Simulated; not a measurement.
# 2H-TaSe2 monolayer in a perpendicular field, part 2 of 3

Aim: how the 2H-TaSe2 monolayer screens a field along its normal, and what the field does to its bands. A positive field points along +c.

Plane-wave DFT, LDA, built-in PAW.

So far. Step 2 (Relaxation): The lattice constant a goes from 3.470 to 3.395 Å.

## Step 3: Single point, field 0

A sawtooth potential applies the field, turning back in the middle of the vacuum. With the dipole correction the typed value is the field outside the slab. The induced dipole is small, so the SCF threshold is tight.

The cell differs from the one that the last finished run ended in (c 31.335 → 21.315 Å).

input.yaml reads:

```yaml
crystal:
  lattice:
    - [3.3950420433, 0.0, 0.0]
    - [-1.6975210216, 2.9401926564, 0.0]
    - [0.0, 0.0, 21.3151794906]
  atoms:
    - { symbol: Se, position: [0.3333333333, 0.6666666667, 0.4222343051] }
    - { symbol: Ta, position: [0.0, 0.0, 0.5] }
    - { symbol: Se, position: [0.3333333333, 0.6666666667, 0.5777656949] }
kpoints:
  mp_grid: { grid: [18, 18, 1] }
  band_path:
    path: [[0, 0, 0], [0.5, 0, 0], [0.33333333, 0.33333333, 0], [0, 0, 0]]
    npoints: 16
hamiltonian:
  xc: lda
scf:
  occupations: { method: fermi_dirac, width: 0.02585 }
  convergence: { dr2_threshold: 1.0e-10 }
efield:
  axis: 3
  dipole_correction: true
  ramp_position: 0.97
  ramp_width: 0.06
  amplitude: 0
output:
  dos: { projected: true, e_range: [-6, 5] }
  bader: true
  write_potential: true
  write_density: true
  volumetric_format: npy
  elf: true
```

The run is started by

```console
$ dft run input.yaml --threads 2 --pin off --max-ram 3072MiB --backend cpu --events-out ev --progress --plain --runs-dir out
```

Numbers of over 12 decimals in the logs are rounded to 6 here.

Output:

```text
[...]
Crystal: 3 atoms, lattice volume = 212.770 Å³
Basis set: ecut = 420 eV, 4187 PW (Γ)
Bands: 27, of which v1, the nominal top of the filled ones, is band 23 counted from 1 (22 counted from 0)
Symmetry: 6 space group operations
k-points: 37 of 324 (time reversal used)
[...]
SCF iter   1: F=—  HF=-20451.477551 eV  |F-HF|=—  |Δ(HF+E_count)|=         —  Δρ=3.11e-3  dr2=1.23e-2  ethr=1.77e-3  p=0.000 e·Å  D=2.36e-14 V/Å  ΔV_dip=-0.00 eV  dr2_dipole=7.89e-10  V_vac-E_F(+/−)=5.29/5.29 eV  ⟨swp⟩=9.3  Hψ=4845  notcnv=0
efield: sawtooth ramp at fractional position 0.9700 (set: `efield.ramp_position`, or a place that a band, a saddle search or an elastic batch's reference lends), width 0.0600; the density the first Hamiltonian is built on has a dipole p = 0.000 e·Å; the dipole correction subtracts the counter field D = 2.36e-14 V/Å, which shifts the + side's vacuum level by -0.00 eV against the − side's; the planar-averaged density in the ramp window peaks in size at 2.5e-5 e/Å³
[...]
SCF iter   2: F=—  HF=-20451.480427 eV  |F-HF|=—  |Δ(HF+E_count)|=   2.88e-3  Δρ=5.80e-4  dr2=1.05e-3  ethr=2.73e-5  p=-0.000 e·Å  D=-5.69e-6 V/Å  ΔV_dip=0.00 eV  dr2_dipole=1.81e-10  V_vac-E_F(+/−)=5.63/5.63 eV  ⟨swp⟩=3.9  Hψ=2718  notcnv=0
[...]
SCF iter  10: F=-20451.480336 eV  HF=-20451.480336 eV  |F-HF|=4.73e-11  |Δ(HF+E_count)|=  2.76e-10  Δρ=5.46e-8  dr2=4.11e-12  ethr=1.00e-12  p=0.000 e·Å  D=6.64e-9 V/Å  ΔV_dip=-0.00 eV  dr2_dipole=1.10e-15  V_vac-E_F(+/−)=5.63/5.63 eV  ⟨swp⟩=4.0  Hψ=2811  notcnv=0
SCF 1 converged in 10 iterations: F = -20451.480336 eV  dr2 = 4.11e-12
[...]
NSCF: frozen V_eff on 49 k-points
efield: sawtooth ramp at fractional position 0.9700 (kept from the solve that this one continues, or follows in the run), width 0.0600; the density the first Hamiltonian is built on has a dipole p = 0.000 e·Å; the dipole correction subtracts the counter field D = 6.64e-9 V/Å, which shifts the + side's vacuum level by -0.00 eV against the − side's; the planar-averaged density in the ramp window peaks in size at 1.6e-5 e/Å³
[...]
SCF converged after 10 iterations
Free energy (F): -20451.480336 eV
[...]
Internal energy: -20451.474081 eV  (E = F + TS)
E sigma→0 (E₀):  -20451.477209 eV
Entropy (-TS):   -0.006255 eV (-2.085 meV/atom)
Fermi energy:    -0.557009 eV
Dipole field:    D = -0.000000 V/Å  (p = -0.000000 e·Å, saw-weighted, corrected)
Work function:   Φ+ = 5.6344 eV   Φ− = 5.6344 eV
Levels:          The Fermi level and band energies are counted from a zero that moves with the ramp; work functions are not
[...]
--- Band table (eV; the first three rows and the last of 37) ---
  k-point 0: bands = [... 19 lower, -2.1790, -1.3348, -1.3348, 0.0894, 2.8519, 2.8519, 2.9849, 2.9849]
  k-point 1: bands = [... 19 lower, -2.2887, -1.4158, -1.3245, 0.0677, 2.7569, 2.7804, 2.9375, 2.9466]
  k-point 2: bands = [... 19 lower, -2.3255, -1.6298, -1.3565, -0.0187, 2.4482, 2.6082, 2.8155, 3.1962]
  k-point 36: bands = [... 19 lower, -3.8486, -3.3123, -2.2706, 0.1456, 1.7229, 3.2236, 3.8313, 5.0579]
--- Bader charges: 3 sites ---
  site symbol  charge [e]  shift [e]
     0     Se     -0.7165     0.0027
     1     Ta      1.4329     0.0053
     2     Se     -0.7165     0.0027
  estimated error of the sums over rays = 9.1e-4 e
```

The job ended after 46 s (2 threads of AMD EPYC 7R43, shared host; peak memory 0.56 GiB; 90 s of CPU time).

This step gave:

| Property | Result |
| --- | --- |
| energy at zero smearing | -20451.4772 eV |
| work function, upper face | 5.634 eV |
| dipole along the normal | -4.29e-8 e·Å |

Running mean over a fixed 2.5 Å (it still follows the layers) of the planar mean; the ramp of the sawtooth is left out. The electron's electrostatic potential energy less the Fermi level by z:

| z (Å) | electron's electrostatic potential energy less the Fermi level (eV) |
| --- | --- |
| 3.0 | 5.63 |
| 3.5 | 5.63 |
| 4.0 | 5.63 |
| 4.5 | 5.63 |
| 5.0 | 5.63 |
| 5.5 | 5.63 |
| 6.0 | 5.60 |
| 6.5 | 5.48 |
| 7.0 | 4.88 |
| 7.5 | 3.33 |
| 8.0 | 1.43 |
| 8.5 | -0.643 |
| 9.0 | -3.15 |
| 9.5 | -6.48 |
| 10.0 | -8.38 |
| 10.5 | -8.78 |
| 11.0 | -8.70 |
| 11.5 | -7.93 |
| 12.0 | -5.27 |
| 12.5 | -2.11 |
| 13.0 | 0.146 |
| 13.5 | 2.16 |
| 14.0 | 3.97 |
| 14.5 | 5.22 |
| 15.0 | 5.54 |
| 15.5 | 5.61 |
| 16.0 | 5.63 |
| 16.5 | 5.63 |
| 17.0 | 5.63 |
| 17.5 | 5.63 |
| 18.0 | 5.63 |

The density of states has structure finer than the step of the table below, so its rows give means over 0.25 eV, whole bins alone (the curve runs from -6 to 1.99 eV). Peaks (eV: height): -4.700: 3.92, -3.990: 5.51, -3.550: 6.45, -2.770: 9.67, -1.530: 9.37, -1.200: 4.53, -0.760: 4.82.

Density of states against energy, zero at the Fermi level; means over each step:

| energy (eV) | density of states (states/eV a cell) |
| --- | --- |
| -5.75 | 0.339 |
| -5.50 | 1.29 |
| -5.25 | 1.60 |
| -5.00 | 2.25 |
| -4.75 | 2.40 |
| -4.50 | 2.31 |
| -4.25 | 1.19 |
| -4.00 | 2.69 |
| -3.75 | 3.54 |
| -3.50 | 2.56 |
| -3.25 | 1.05 |
| -3.00 | 1.17 |
| -2.75 | 3.98 |
| -2.50 | 3.03 |
| -2.25 | 1.88 |
| -2.00 | 1.72 |
| -1.75 | 2.63 |
| -1.50 | 5.15 |
| -1.25 | 3.35 |
| -1.00 | 2.54 |
| -0.75 | 1.54 |
| -0.50 | 0.388 |
| -0.25 | 1.99 |
| 0.00 | 2.73 |
| 0.25 | 1.52 |
| 0.50 | 1.16 |
| 0.75 | 0.123 |
| 1.00 | 0 |

Projected DOS per atom over height of the atomic layer and energy from the Fermi level. Layers: Se Ta Se from below.

Ten even steps from '0' (0.00 states/eV) to '9' (1.87 states/eV), each cell a mean:
```
000
000
000
010
050
191
040
202
626
959
343
333
555
424
111
757
434
323
444
333
222
000
```
Columns: height of the atomic layer (Å) from 9 to 12.3; rows upwards: energy from the Fermi level (eV) from -5.96 to 1.96.

Electronic bands along the path, in eV, zero at the Fermi level:

| point | band 19 | band 20 | band 21 | band 22 | band 23 | band 24 | band 25 | band 26 |
| --- | --- | --- | --- | --- | --- | --- | --- | --- |
| Γ | -1.92 | -1.62 | -0.78 | -0.78 | 0.65 | 3.41 | 3.41 | 3.54 |
| halfway | -3.07 | -1.81 | -1.28 | -1.20 | -0.12 | 2.75 | 3.07 | 3.43 |
| M | -3.65 | -2.51 | -1.53 | -0.77 | -0.35 | 3.35 | 3.66 | 4.23 |
| halfway | -3.55 | -2.73 | -2.33 | -1.55 | 0.23 | 2.99 | 3.92 | 4.23 |
| K | -3.86 | -3.29 | -2.76 | -1.71 | 0.70 | 2.28 | 3.78 | 4.39 |
| halfway | -3.19 | -2.59 | -1.64 | -0.90 | -0.07 | 2.48 | 3.26 | 3.31 |
| Γ | -1.92 | -1.62 | -0.78 | -0.78 | 0.65 | 3.41 | 3.41 | 3.54 |

ELF in the ca plane at fractional y = 0.667, with atoms of Se within 0.2 Å of it. It is the smooth field of the valence electrons, not physical close to the nuclei.

Ten even steps from '0' (0.00) to '9' (0.88), each cell a mean:
```
00000000000000000123432222234332100000000000
00000000000000000012221232122211000000000000
00000000000000012456663212256665310000000000
00000000000000247888887322588888863100000000
00000000000002479997677523686689986310000000
00000000000002589984257523673269997410000000
00000000000002589995367523674479996310000000
00000000000001368998887423688899974200000000
00000000000000125678875212467877631000000000
```
Columns run along c (16.0 Å, from fractional 0.09 to 0.84 of the cell), rows up along a (3.4 Å). Atoms in or near the plane, at fractional coordinates: Se at (0.42, 0.33), Se at (0.58, 0.33).

Valence density in the ca plane at fractional y = 0.667, with atoms of Se within 0.2 Å of it. It is the smooth field of the valence electrons, not physical close to the nuclei.

Ten steps, logarithmic in the rise over the least value, from '0' (0 e/Å³) to '9' (29 e/Å³), each cell a mean:
```
00000000000000000000111122111100000000000000
00000000000000000000011122111000000000000000
00000000000000000011111111111110000000000000
00000000000000000123322111123321000000000000
00000000000000000146742111236752100000000000
00000000000000001259963111248973100000000000
00000000000000000248862111248963100000000000
00000000000000000124432111124432100000000000
00000000000000000011221111112211000000000000
```
Columns run along c (16.0 Å, from fractional 0.09 to 0.84 of the cell), rows up along a (3.4 Å). Atoms in or near the plane, at fractional coordinates: Se at (0.42, 0.33), Se at (0.58, 0.33).

Electrostatic potential energy in the ca plane at fractional y = 0.667, with atoms of Se within 0.2 Å of it. With pseudopotentials it is smooth inside the atoms' cores, unlike the true potential.

Ten even steps from '0' (-20 eV) to '9' (5 eV), each cell a mean:
```
99999999999999999998876322578889999999999999
99999999999999999999886312578899999999999999
99999999999999999987776534677788999999999999
99999999999999999842136666642136899999999999
99999999999999999501203777501202799999999999
99999999999999998304511687404520799999999999
99999999999999998403411787502411799999999999
99999999999999999720005777620004899999999999
99999999999999999875466555665468999999999999
```
Columns run along c (16.0 Å, from fractional 0.09 to 0.84 of the cell; values clipped at the 3rd and 97th percentile), rows up along a (3.4 Å). Atoms in or near the plane, at fractional coordinates: Se at (0.42, 0.33), Se at (0.58, 0.33).

The work function of the upper face is 5.63 eV.

## Step 4: Atoms held, field 0.1 V/Å

Edit input.yaml of step 3 so:

```diff
@@ -24,6 +24,4 @@
   ramp_width: 0.06
-  amplitude: 0
+  amplitude: 0.1
 output:
-  dos: { projected: true, e_range: [-6, 5] }
-  bader: true
   write_potential: true
@@ -31,2 +29 @@
   volumetric_format: npy
-  elf: true
```

Output:

```text
[...]
Crystal: 3 atoms, lattice volume = 212.770 Å³
Basis set: ecut = 420 eV, 4187 PW (Γ)
Bands: 27, of which v1, the nominal top of the filled ones, is band 23 counted from 1 (22 counted from 0)
Symmetry: 6 space group operations
k-points: 37 of 324 (time reversal used)
[...]
--- Band table (eV; the first three rows and the last of 37) ---
  k-point 0: bands = [... 19 lower, -2.1796, -1.3353, -1.3353, 0.0890, 2.8514, 2.8514, 2.9846, 2.9846]
  k-point 1: bands = [... 19 lower, -2.2892, -1.4162, -1.3250, 0.0673, 2.7548, 2.7811, 2.9358, 2.9475]
  k-point 2: bands = [... 19 lower, -2.3259, -1.6302, -1.3570, -0.0191, 2.4466, 2.6082, 2.8150, 3.1958]
  k-point 36: bands = [... 19 lower, -3.8491, -3.3127, -2.2710, 0.1451, 1.7225, 3.2231, 3.8308, 5.0574]
[key lines of the parts left out:]
SCF converged after 11 iterations
Free energy (F): -20451.481876 eV
Fermi energy:    -0.557422 eV
Dipole field:    D = 0.026193 V/Å  (p = 0.030799 e·Å, saw-weighted, corrected)
```

Run time: 24 s. Hardware: 2 threads; peak memory 0.56 GiB; 47 s of CPU time.

The dipole is 0.0308 e·Å.

## Step 5: Single point, field -0.1 V/Å

Edit input.yaml of step 4 so:

```diff
@@ -24,3 +24,3 @@
   ramp_width: 0.06
-  amplitude: 0.1
+  amplitude: -0.1
 output:
```

Output:

```text
[...]
Crystal: 3 atoms, lattice volume = 212.770 Å³
Basis set: ecut = 420 eV, 4187 PW (Γ)
Bands: 27, of which v1, the nominal top of the filled ones, is band 23 counted from 1 (22 counted from 0)
Symmetry: 6 space group operations
k-points: 37 of 324 (time reversal used)
[...]
--- Band table (eV; the first three rows and the last of 37) ---
  k-point 0: bands = [... 19 lower, -2.1796, -1.3353, -1.3353, 0.0890, 2.8514, 2.8514, 2.9846, 2.9846]
  k-point 1: bands = [... 19 lower, -2.2892, -1.4162, -1.3250, 0.0673, 2.7548, 2.7811, 2.9358, 2.9475]
  k-point 2: bands = [... 19 lower, -2.3259, -1.6302, -1.3570, -0.0191, 2.4466, 2.6082, 2.8150, 3.1958]
  k-point 36: bands = [... 19 lower, -3.8491, -3.3127, -2.2710, 0.1451, 1.7225, 3.2231, 3.8308, 5.0574]
[key lines of the parts left out:]
SCF converged after 11 iterations
Free energy (F): -20451.481876 eV
Fermi energy:    -0.557422 eV
Dipole field:    D = -0.026193 V/Å  (p = -0.030799 e·Å, saw-weighted, corrected)
```

Elapsed: 25 s, on 2 threads; peak memory 0.56 GiB.

The dipole is -0.0308 e·Å.

## Step 6: Single point, field 0.5 V/Å

Edit input.yaml of step 5 so:

```diff
@@ -24,3 +24,3 @@
   ramp_width: 0.06
-  amplitude: -0.1
+  amplitude: 0.5
 output:
```

Output:

```text
[...]
Crystal: 3 atoms, lattice volume = 212.770 Å³
Basis set: ecut = 420 eV, 4187 PW (Γ)
Bands: 27, of which v1, the nominal top of the filled ones, is band 23 counted from 1 (22 counted from 0)
Symmetry: 6 space group operations
k-points: 37 of 324 (time reversal used)
[...]
--- Band table (eV; the first three rows and the last of 37) ---
  k-point 0: bands = [... 19 lower, -2.1935, -1.3459, -1.3459, 0.0775, 2.8384, 2.8384, 2.9764, 2.9764]
  k-point 1: bands = [... 19 lower, -2.3023, -1.4268, -1.3365, 0.0562, 2.7095, 2.7825, 2.9123, 2.9499]
  k-point 2: bands = [... 19 lower, -2.3370, -1.6407, -1.3695, -0.0293, 2.4052, 2.6062, 2.8037, 3.1860]
  k-point 36: bands = [... 19 lower, -3.8614, -3.3227, -2.2801, 0.1345, 1.7120, 3.2106, 3.8187, 5.0456]
[key lines of the parts left out:]
SCF converged after 12 iterations
Free energy (F): -20451.518857 eV
Fermi energy:    -0.567502 eV
Dipole field:    D = 0.131117 V/Å  (p = 0.154173 e·Å, saw-weighted, corrected)
```

Wall time 27 s (2 threads); peak memory 0.57 GiB; 52 s of CPU time.

The dipole is 0.154 e·Å.

## Step 7: Single point, field -0.3 V/Å

Edit input.yaml of step 6 so:

```diff
@@ -24,4 +24,6 @@
   ramp_width: 0.06
-  amplitude: 0.5
+  amplitude: -0.3
 output:
+  dos: { projected: true, e_range: [-6, 5] }
+  bader: true
   write_potential: true
@@ -29 +31,2 @@
   volumetric_format: npy
+  elf: true
```

Output:

```text
[...]
Crystal: 3 atoms, lattice volume = 212.770 Å³
Basis set: ecut = 420 eV, 4187 PW (Γ)
Bands: 27, of which v1, the nominal top of the filled ones, is band 23 counted from 1 (22 counted from 0)
Symmetry: 6 space group operations
k-points: 37 of 324 (time reversal used)
[...]
k-point 2: bands = [... 19 lower, -2.3296, -1.6337, -1.3611, -0.0225, 2.4339, 2.6078, 2.8113, 3.1925]
  k-point 36: bands = [... 19 lower, -3.8532, -3.3160, -2.2740, 0.1416, 1.7190, 3.2190, 3.8268, 5.0535]
--- Bader charges: 3 sites ---
  site symbol  charge [e]  shift [e]
     0     Se     -0.7015     0.0026
     1     Ta      1.4327     0.0053
     2     Se     -0.7311     0.0027
  estimated error of the sums over rays = 8.2e-4 e
[key lines of the parts left out:]
SCF converged after 11 iterations
Free energy (F): -20451.494199 eV
Fermi energy:    -0.560748 eV
Dipole field:    D = -0.078609 V/Å  (p = -0.092432 e·Å, saw-weighted, corrected)
```

It took 47 s on 2 threads; peak memory 0.56 GiB; 92 s of CPU time.

The dipole is -0.0924 e·Å.

## Step 8: Response, atoms held

This step: plane-wave DFT, LDA, built-in PAW; response to a field along the normal, atoms held.

The dipoles give the slope, and the difference of two potentials shows where the field is screened.

Numbers from this step:

| Item | Value |
| --- | --- |
| equivalent conductor thickness p/(ε₀AE) | 5.583 Å |
| distance between the outer atoms | 3.315 Å |

Dipole of the cell against applied field:

| applied field (V/Å) | dipole of the cell (e·Å) |
| --- | --- |
| -0.300 | -0.0924 |
| -0.100 | -0.0308 |
| 0.000 | 0 |
| 0.100 | 0.0308 |
| 0.500 | 0.154 |

Local field over the applied field, running mean. From the potentials at -0.1 and 0.1 V/Å; running mean over 2.5 Å. The local field over applied field by z:

z (Å), local field over applied field and a bar:
```
     4.14      1.000 ##############################
     4.59      0.999 ##############################
     5.03      0.996 ##############################
     5.48      0.988 ##############################
     5.92      0.970 #############################
     6.36      0.926 ############################
     6.81      0.841 #########################
     7.25      0.709 #####################
     7.70      0.554 ################
     8.14      0.395 ###########
     8.59      0.241 #######
     9.03      0.123 ###
     9.47      0.064 #
     9.92      0.044 
    10.36      0.028 
    10.95      0.028 
    11.40      0.044 
    11.84      0.064 #
    12.29      0.123 ###
    12.73      0.241 #######
    13.17      0.395 ###########
    13.62      0.554 ################
    14.06      0.709 #####################
    14.51      0.841 #########################
    14.95      0.926 ############################
    15.39      0.970 #############################
    15.84      0.988 ##############################
    16.28      0.996 ##############################
    16.73      0.999 ##############################
    17.17      1.000 ##############################
```

Electrons, planar mean, per unit field. Induced electron density against z:

| z (Å) | induced electron density (e/Å³ per V/Å) |
| --- | --- |
| 4.14 | 2.0e-6 |
| 4.59 | 5.7e-6 |
| 5.03 | 1.7e-5 |
| 5.48 | 4.8e-5 |
| 5.92 | 1.4e-4 |
| 6.36 | 3.6e-4 |
| 6.81 | 8.8e-4 |
| 7.25 | 0.00191 |
| 7.70 | 0.00328 |
| 8.14 | 0.00345 |
| 8.59 | 0.00127 |
| 9.03 | 5.7e-4 |
| 9.47 | 9.0e-4 |
| 9.92 | -6.9e-4 |
| 10.36 | -8.5e-4 |
| 10.95 | 8.5e-4 |
| 11.40 | 6.9e-4 |
| 11.84 | -9.0e-4 |
| 12.29 | -5.7e-4 |
| 12.73 | -0.00127 |
| 13.17 | -0.00345 |
| 13.62 | -0.00328 |
| 14.06 | -0.00191 |
| 14.51 | -8.8e-4 |
| 14.95 | -3.6e-4 |
| 15.39 | -1.4e-4 |
| 15.84 | -4.8e-5 |
| 16.28 | -1.7e-5 |
| 16.73 | -5.7e-6 |
| 17.17 | -2.0e-6 |

By hand: between -0.1 and 0.1 V/Å the dipole changes by 0.06160 e·Å, a slope of 0.3080 e·Å²/V. A perfect conductor of thickness t has p = ε₀AEt, so t = 180.95 × 0.3080 / 9.982 = 5.58 Å (e/ε₀ = 180.95 V·Å, A in Å²).

The induced dipole is that of a conductor 5.58 Å thick.

(Continued in part 3 of 3.)

[Logs are printed without paths, hosts, clocks, repeated set-up lines and the standing remarks that a program may print on its own settings, such as how far it seeks lower states.]

[Hosts, paths, dates, database ids (printed as entryN), source tags and the programs' standing remarks are cut or masked in the printed files.]

[Maps of the electrostatic potential energy from the program leave out the sawtooth potential of an applied field or a dipole correction, so their vacuum need not be flat; planar profiles and work functions include it.]

[The density of states shown here was stored with 400 of the rows of the run's finer table, so its peaks can read low, often by over a quarter, or be missed, and its means over a window can be off by a tenth or more.]
